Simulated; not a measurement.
# Tl8Br7Cl (Cl on 12 % of the Br sites, one arrangement): spectral function in the small cell's zone, part 3 of 3

Wanted: the spectral function A(k,E) of Tl8Br7Cl (Cl on 12 % of the Br sites, one arrangement) along the parent's path. Spin–orbit coupling is left out of the bands unless a step names it.

DFT, PBE, plane-wave PAW, default files, scalar-relativistic.

So far: Starting point; Relaxing the atoms; Effective bands.

The structure was built from a prototype and need not be the compound's stable phase.

### Step 3. Effective bands (continued)

Shapes are the site's partial DOS without matrix elements, which overweights lines from ligand s bands. Intensity against emission energy less the core level's binding energy, zero at the valence-band maximum; read off at these points; 7 of 10 lines; values in % of the unpolarised maximum:

```
emission energy less the core level's binding energy (eV)  Br K-beta valence  Br K-beta valence, E along x  Br K-beta valence, E along y  Br K-beta valence, E along z  Br L3-N1  Cl K-beta  Cl K-beta, E along x
                                                    -15.0               1.30                          1.29                          1.30                          1.30      25.5      0.185                 0.183
                                                    -14.0               1.54                          1.53                          1.54                          1.55      79.4      0.227                 0.222
                                                    -13.0               1.86                          1.85                          1.86                          1.87      80.0      0.276                 0.270
                                                    -12.0               2.30                          2.28                          2.31                          2.32      25.9      0.347                 0.339
                                                    -11.0               2.98                          2.95                          2.99                          3.01      10.5      0.533                 0.510
                                                    -10.0               3.88                          3.82                          3.88                          3.92      6.39       1.10                  1.01
                                                     -9.0               4.81                          4.75                          4.80                          4.87      3.88      0.900                 0.855
                                                     -8.0               6.30                          6.24                          6.27                          6.39      2.42       1.00                 0.973
                                                     -7.0               9.21                          9.12                          9.14                          9.37      1.81       1.56                  1.52
                                                     -6.0               14.9                          14.7                          14.8                          15.3      1.78       3.64                  3.53
                                                     -5.0               24.2                          23.5                          24.2                          24.9      2.68       11.5                  9.97
                                                     -4.0               35.9                          35.3                          36.1                          36.3      2.31       14.6                  13.9
                                                     -3.0               58.7                          59.0                          57.8                          59.3      1.38       31.6                  31.8
                                                     -2.0               91.9                          92.9                          90.9                          91.8      1.45       96.1                  98.8
                                                     -1.5               99.8                           101                           100                          98.0      1.38       93.4                  96.8
                                                     -1.4               99.9                           101                           101                          97.8      1.34       88.6                  91.6
                                                     -1.0               95.3                          96.5                          97.1                          92.4      1.19       64.3                  65.6
                                                      0.0               61.0                          61.6                          61.7                          59.7     0.745       18.5                  18.2
                                                      1.0               30.9                          31.1                          30.9                          30.6     0.445       4.66                  4.64
```

Table of broadened DOS, unweighted empty DOS by E, zero at the valence-band maximum; read off at these points:

```
E (eV)  broadened DOS, unweighted empty DOS (states/eV/cell)
 -0.97                                                     0
 -0.67                                                     0
 -0.47                                                     0
 -0.17                                                     0
  0.03                                                     0
  0.33                                                     0
  0.63                                                     0
  0.83                                                     0
  1.13                                                     0
  1.43                                                4.3e-4
  1.63                                               0.00719
  1.93                                                 0.136
  2.13                                                 0.464
  2.43                                                  1.52
  2.73                                                  3.60
  2.93                                                  5.78
  3.23                                                  10.2
  3.53                                                  12.0
  3.73                                                  11.6
  4.03                                                  12.0
  4.13                                                  12.2
  4.23                                                  12.0
  4.53                                                  10.5
  4.83                                                  11.9
  5.03                                                  14.0
  5.13                                                  14.4
  5.33                                                  13.4
  5.63                                                  11.6
  5.83                                                  12.7
  6.13                                                  14.4
  6.33                                                  13.8
  6.63                                                  8.56
```

Recipe: projected DOS times atomic cross section and asymmetry factor (unpolarised light, 54.7° from the beam), occupied states only, Fermi edge at 20 K, a Lorentzian width of 0.1 eV growing by 0.03 eV per eV of binding energy, and a resolution of 0.2 eV. Curves are cut 10 eV under the photon energy, above any shell that the free atom's threshold puts out of reach, or at the lower edge of the window: 8.8 eV at 21.2 eV, 15.5 eV at 40.8 eV, 15.5 eV at 1486.7 eV, 15.5 eV at 5414.7 eV and 15.5 eV at 9251.7 eV. Matrix elements of the solid and inelastic losses aren't modelled, nor non-dipole terms, which matter above 3 keV.

Share of each shell in the spectrum's area (%), by photon energy:

```
shell  21.2 eV  40.8 eV  1486.7 eV  5414.7 eV  9251.7 eV
Tl 6s      2.3      0.1        2.0        4.1        6.7
Tl 6p      2.5      0.2        0.4        0.8        1.2
Tl 5d      0.0     97.3       81.0       80.3       75.6
Br 4s      0.0      0.2        5.1        7.1        9.5
Br 4p     84.7      2.0       10.2        7.0        6.3
Cl 3p     10.6      0.2        0.6        0.2        0.1
```

States with weight above 0.08 nearest the zero at Γ of the zone, within the window kept, -5.3 to 6.8 eV (levels that the program groups as degenerate share a row):

```
E (eV)  weight, total
 -2.86           0.99
 -2.39           0.85
 -2.30           0.11
 -1.73           0.12
 -1.64           0.24
 -1.53           0.53
 -1.49           0.87
 -1.46           0.92
 -1.16           0.14
 -1.01           0.95
```

States with weight above 0.08 nearest the zero at Y of the zone, within the window kept, -5.3 to 6.8 eV (levels that the program groups as degenerate share a row):

```
E (eV)  weight, total
 -1.89           0.93
 -1.86           0.86
 -1.73           0.10
 -1.35           0.19
 -1.30           0.20
 -1.13           0.33
 -1.12           0.37
 -0.83           0.84
 -0.75           0.10
 -0.69           0.95
```

States with weight above 0.08 nearest the zero at C0 of the zone, within the window kept, -5.3 to 6.8 eV (levels that the program groups as degenerate share a row):

```
E (eV)  weight, total
 -1.87           0.20
 -1.50           0.86
 -1.47           0.12
 -1.37           0.81
 -1.33           0.24
 -1.29           0.13
 -1.20           0.48
 -1.10           0.16
 -0.41           0.96
 -0.30           0.98
```

States with weight above 0.08 nearest the zero at Σ0 of the zone, within the window kept, -5.3 to 6.8 eV (levels that the program groups as degenerate share a row):

```
E (eV)  weight, total
 -1.87           0.20
 -1.50           0.86
 -1.47           0.12
 -1.37           0.81
 -1.33           0.24
 -1.29           0.13
 -1.20           0.48
 -1.10           0.16
 -0.41           0.96
 -0.30           0.98
```

The largest force component on a free atom is 0.015 eV/Å, so the atoms are at rest for these settings too.

### Step 4. Another try

In this try the input is made faulty on purpose, to show what that does.

This step: DFT, PBE, plane-wave PAW, default files, scalar-relativistic; changed: total_charge = -6, scf.max_iter = 75.

input.yaml

```yaml
crystal:
  lattice:
    - [-2.2004954792, -6.2083640668, 0.0]
    - [8.8019819166, 0.0, 0.0]
    - [4.4009909583, 0.0, 9.8798441075]
  atoms:
    - { symbol: Tl, position: [0.2264355277, 0.2483127914, 0.1292467121] }
    - { symbol: Tl, position: [0.2267606433, 0.7352660797, 0.1299002546] }
    - { symbol: Tl, position: [0.2267606433, 0.4901663343, 0.6200997454] }
    - { symbol: Tl, position: [0.2264355277, 1.0025595035, 0.6207532879] }
    - { symbol: Tl, position: [0.7760480254, 0.0070020476, 0.375] }
    - { symbol: Tl, position: [0.7604525988, 0.5024804281, 0.375] }
    - { symbol: Tl, position: [0.7748297898, 0.2560195898, 0.8754762736] }
    - { symbol: Tl, position: [0.7748297898, 0.7564958634, 0.8745237264] }
    - { symbol: Br, position: [0.2702567431, 0.8797132923, 0.375] }
    - { symbol: Cl, position: [0.2766744656, 0.3816354659, 0.375] }
    - { symbol: Br, position: [0.2678936523, 0.1269157419, 0.879999716] }
    - { symbol: Br, position: [0.2678936523, 0.6319154579, 0.870000284] }
    - { symbol: Br, position: [0.7303944949, 0.3702912435, 0.1254695203] }
    - { symbol: Br, position: [0.7319699755, 0.8699163954, 0.1256326061] }
    - { symbol: Br, position: [0.7319699755, 0.6205490015, 0.6243673939] }
    - { symbol: Br, position: [0.7303944949, 0.1207607638, 0.6245304797] }
kpoints:
  mp_grid: { grid: [4, 4, 4] }
scf:
  occupations: { method: fermi_dirac, width: 0.02 }
  n_extra_bands: 27
  max_iter: 75
hamiltonian:
  xc: pbe
  pseudopotentials: { kind: paw }
output:
  forces: true
  stress: true
  eigenstates:
    kpoints:
      - [0.0, 0.0, 0.0]
      - [-0.25, 0.0, 0.0]
      - [-0.5, 0.0, 0.0]
      - [0.44535175, 0.218593, 0.1092965]
      - [0.3907035, 0.437186, 0.218593]
      - [0.33605525, -0.344221, 0.3278895]
      # [... 7 more points ...]
      - [-0.07035175, 0.281407, 0.1407035]
      - [-0.281407, 0.125628, -0.437186]
    e_range: [-9.0, 7.0]
    unfold: { supercell_matrix: [[0, -1, 0], [2, 2, 0], [1, 1, 2]] }
total_charge: -6
```

On the command line:

```sh
$ dft run input.yaml --threads 8 --pin off --max-ram 12288MiB --backend cpu --events-out ev --progress --plain --runs-dir out
```

Numbers of over 12 decimals in the logs are rounded to 6 here.

Log:

```text
[...]
Crystal: 16 atoms, lattice volume = 539.893 Å³
Basis set: ecut = 420 eV, 10547 PW (Γ), exchange–correlation on 90×120×150 points (8 copies of the dense FFT grid, shifted against one another)
Bands: 110, of which v1, the nominal top of the filled ones, is band 83 counted from 1 (82 counted from 0)
Symmetry: 2 space group operations
[...]
k-points: 24 of 64 (time reversal used)
[...]
SCF iter   1: F=—  HF=-112094.056231 eV  |F-HF|=—  |Δ(HF+E_count)|=         —  Δρ=5.49e-2  dr2=2.07e1  ethr=1.77e-3  ⟨swp⟩=6.3  Hψ=11642  notcnv=0  defer=165
[...]
SCF iter  10: F=-112085.874197 eV  HF=-112085.874197 eV  |F-HF|=2.18e-10  |Δ(HF+E_count)|=   2.49e-8  Δρ=2.09e-6  dr2=5.21e-8  ethr=6.02e-11  ⟨swp⟩=12.9  Hψ=17238  notcnv=0
SCF 1 converged in 10 iterations: F = -112085.874197 eV  dr2 = 5.21e-8
[...]
SCF converged after 10 iterations
Free energy (F): -112085.874197 eV
[...]
Internal energy: -112085.861049 eV  (E = F + TS)
E sigma→0 (E₀):  -112085.867623 eV
Entropy (-TS):   -0.013148 eV (-0.822 meV/atom)
Fermi energy:    7.353650 eV
[...]
--- Forces (eV/Å), atoms counted from 1 ---
  atom   1  Tl     0.07035075     0.37996582     0.01508185
  atom   2  Tl    -0.06519660     0.34483539     0.01583579
  atom   3  Tl    -0.06519660     0.34483539    -0.01583579
  atom   4  Tl     0.07035075     0.37996582    -0.01508185
  atom   5  Tl    -0.02653638    -0.39245577     0.00000000
  atom   6  Tl     0.01849246    -0.38548842     0.00000000
  atom   7  Tl    -0.00196940    -0.34634010     0.00087844
  atom   8  Tl    -0.00196940    -0.34634010    -0.00087844
  atom   9  Br    -0.00263783     0.08538571    -0.00000000
  atom  10  Cl     0.01347224     0.11117149    -0.00000000
  atom  11  Br     0.00066635     0.02039705     0.04145903
  atom  12  Br     0.00066635     0.02039705    -0.04145903
  atom  13  Br    -0.01156687    -0.08348921     0.00193895
  atom  14  Br     0.00632052    -0.02466886    -0.01033600
  atom  15  Br     0.00632052    -0.02466886     0.01033600
  atom  16  Br    -0.01156687    -0.08348921    -0.00193895
  max |Σ_I F_I| component: 1.32e-5 eV/Å
--- Stress (GPa, compression-positive) ---
        0.857049       0.026605       0.000000
        0.026605       2.149434      -0.000000
        0.000000      -0.000000       1.434959
  P = ⅓ Tr σ = 1.4805 GPa (14.805 kbar)
--- Band table (eV; the first three rows and the last of 24) ---
  k-point 0: bands = [... 79 lower, 3.9818, 7.2529, 7.2780, 7.5827, 7.6328, 7.6530, 7.6684, 8.0634, ... 23 higher]
  k-point 1: bands = [... 79 lower, 3.7660, 6.9014, 7.2437, 7.2851, 7.6731, 7.8329, 7.8870, 7.9057, ... 23 higher]
  k-point 2: bands = [... 79 lower, 3.7852, 6.5869, 6.9775, 7.4149, 7.6921, 7.8757, 7.8792, 8.2711, ... 23 higher]
  k-point 23: bands = [... 79 lower, 3.6960, 7.1998, 7.2274, 7.2292, 7.3046, 7.3585, 7.4614, 7.5126, ... 23 higher]
```

Run time: 24 s. Hardware: 8 threads of INTEL XEON PLATINUM 8581C at 2.10GHz (Emerald Rapids), shared host; peak memory 2.9 GiB.

Residual by cycle:

cycle, log10 residual and a bar from the least value:
```
        1        1.3 ##############################
        2        1.1 #############################
        3       -0.6 #######################
        4       -1.5 ####################
        5       -2.7 ################
        6       -3.5 #############
        7       -4.3 ###########
        8       -5.2 #######
        9       -6.0 ####
       10       -7.3
```

The cycle converged. A setting was moved off its sound value on purpose, so this run is a test.

The fault put into the input: a charge that the system can't hold (total_charge = -6).

The two runs compared:

```
                    quantity    this run   sound run  difference
            free energy (eV)  -112085.87  -112128.92        43.1
energy at zero smearing (eV)  -112085.87  -112128.92        43.1
           Fermi energy (eV)      7.3537      5.3958        1.96
              pressure (GPa)      1.4805     0.98857       0.492
```

The two runs differ clearly in the pressure: 1.48 GPa against 0.989 GPa.

### Step 5. Outcome

```yaml
least_gap_of_the_main_run_on_its_meshes_and_path: 2.21 eV
valence_top_among_the_solved_points: -0.02 eV, weight 0.99 at (0.50, 0.50, 0.50) of the small cell's zone
conduction_bottom_among_the_solved_points: 2.24 eV, weight 0.99 at (0.21, 0.21, 0.00) of the small cell's zone
weight_of_the_stored_levels_near_the_edges_6_ev_each_way_at_most_held_by_levels_of_under_half_a_state: 18 %, in 18.9 levels a point
strongest_listed_peak_within_13_ev_of_the_zero_at_1486p7_ev: 9.8 eV binding, mostly Tl 5d
strongest_listed_peak_within_13_ev_of_the_zero_at_21p2_ev: 1.3 eV binding, mostly Br 4p
tl_5d_centre_of_the_filled_part: -9.84 eV (10.0 states an atom)
```

In words: In Tl8Br7Cl (Cl on 12 % of the Br sites, one arrangement), 66 % of the unfolded weight of the stored levels near the edges (6 eV each way at most) lies in levels of weight 0.8 or more, which follow one band of the small cell, and 18 % in levels under 0.5 (counting the strongest levels, 40 or so a point); close or degenerate levels can share a band's weight without a visible splitting, and the cell has a gap of 2.21 eV. At 1486.7 eV the valence spectrum has its highest listed peak within 13 eV at 9.8 eV (Tl 5d). The shell named is the one with most of the intensity, cross sections included, not always the one with most states there. Semilocal functionals put filled localised shells such as Tl 5d too near the top of the filled states. The spectra rest on a 4×4×4 mesh, so closely spaced maxima can be ripples of the mesh. Spin–orbit coupling is left out, which matters for the heavy atoms here. Semilocal Kohn–Sham gaps are too small. Point labels of the unfolded spectra are those of the small cell's ideal zone; band tables of other cells use their own zones, and a strained cell shifts the points a little. One cell of 16 atoms and one direction of each star were sampled; over many such cells the split levels would merge into broadened bands.

[Logs are printed without paths, hosts, clocks, repeated set-up lines and the standing remarks that a program may print on its own settings, such as how far it seeks lower states.]

[Hosts, paths, dates, database ids (printed as entryN), source tags and the programs' standing remarks are cut or masked in the printed files.]

[Maps of the electrostatic potential energy from the program leave out the sawtooth potential of an applied field or a dipole correction, so their vacuum need not be flat; work functions include it.]
